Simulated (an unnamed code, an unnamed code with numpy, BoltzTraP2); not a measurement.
## KLiI2 (invented, CuAu-ordered zincblende type): electron mobility, acoustic against temperature, fitted and tested on a withheld row

System: KLiI2 (invented, CuAu-ordered zincblende type), 1 Li, 1 K and 2 I in the cell, space group P-4m2. Cell as run: a = 4.841, b = 4.841, c = 7.453 Å, angles 90.0, 90.0, 90.0°, 4 atoms. From the study “KLiI2 (invented, CuAu-ordered zincblende type): polar coupling, polarons and model mobilities”.

Method: DFT PBEsol, scalar-relativistic, plane waves, PAW (unnamed code). Settings shared by all rows: cutoff 420 eV. The relaxation-time mobilities include in-scattering, computed again from the inputs after a first pass without it. The continuum model cannot tell whether a carrier traps itself on a few atoms, as holes do in many halides and oxides. Two models stand side by side: the polaron model dresses the carrier and counts polar modes alone, while the relaxation-time model keeps the bare mass and adds acoustic and impurity scattering, so their mobilities need not agree. Hellwarth's formula also reads low where kT is well under the phonon energy, by about 3kT/2ħω. These are closed-form models on parabolic, isotropic bands, good for trends.

Models at n = N_ionised = 1e16 cm^-3; no intervalley or optical deformation scattering.

Computed values, one withheld:

| temperature (K) | electron mobility, acoustic (cm²/Vs) |
| --- | --- |
| 100 | 28500 |
| 150 | 15500 |
| 200 | 10100 |
| 300 | 5490 |
| 400 | 3570 |
| 500 | ? |
| 700 | 1540 |

Choose a law, fit it, and give the withheld electron mobility, acoustic (temperature = 500 K).

**Law.** Phonon-limited mobilities often follow a power of the temperature over a limited range, a straight line of ln μ against ln T. Only rows from 200 K up are used. In symbols, ln μ = c0 + c1 ln T, with electron mobility, acoustic in cm²/Vs.

**Fit.** Least squares on 4 rows: the means are 5.88617 for ln T and 8.3377 for ln μ; the sums about the means are Sxx = 0.832076 and Sxy = -1.24895. So c1 = Sxy/Sxx = -1.501 and c0 = 8.3377 − c1 × 5.88617 = 17.173.

| temperature (K) | ln T | ln μ | computed | fit | computed − fit |
| --- | --- | --- | --- | --- | --- |
| 200 | 5.2983 | 9.2203 | 10100 | 10099.6 | 0.4 |
| 300 | 5.7038 | 8.6107 | 5490 | 5495.0 | -5.0 |
| 400 | 5.9915 | 8.1803 | 3570 | 3568.0 | 2.0 |
| 700 | 6.5511 | 7.3395 | 1540 | 1540.4 | -0.4 |

The exponent is c1 = -1.5, so μ goes as T^-1.5 over this range. This recovers the T^(−3/2) law that the deformation-potential formula has built in.

**Prediction.** At temperature = 500 K, ln T = 6.2146, the fit gives ln μ = 7.8449, so the law predicts 2552.6 cm²/Vs. The computed value is 2550 cm²/Vs, 2.6 below the prediction (0.1 % of it). The row lies between fitted rows, so this is an interpolation.

Wall times in the study that this comes from, which may hold more runs than are used here (PBEsol, KLiI2, 4 atoms), all on 2 threads of Arm Neoverse V2, shared host:

| program | run | k-mesh | cutoff | dense mesh | runs | wall time |
| --- | --- | --- | --- | --- | --- | --- |
| unnamed code | SCF | 4×4×4 | 420 eV | – | 1 | 3.7 s |
| unnamed code | cell relaxation | 4×4×4 | 420 eV | – | 1 | 22 s |
| unnamed code | cell relaxation | 6×6×4 | 420 eV | – | 2 | 24 to 52 s each |
| unnamed code | SCF, dense-mesh levels and bands, from a saved state | 6×6×4 | 420 eV | 12×12×8 | 1 | 48 s |
| unnamed code | SCF and states at listed k-points, from a saved state | 6×6×4 | 420 eV | – | 1 | 32 s |
| BoltzTraP2 | BoltzTraP2 interpolation and integration | – | – | 12×12×8 | 1 | 4.4 s |
| unnamed code | relaxation of atoms and states at listed k-points | 4×4×4 | 420 eV | – | 6 | 8.2 to 26 s each |
| unnamed code | DFPT phonons | 6×6×4 | 420 eV | – | 1 | 3.7 min |

[Hosts, paths, dates, database ids (printed as entryN), source tags and the programs' standing remarks are cut or masked in the printed files.]
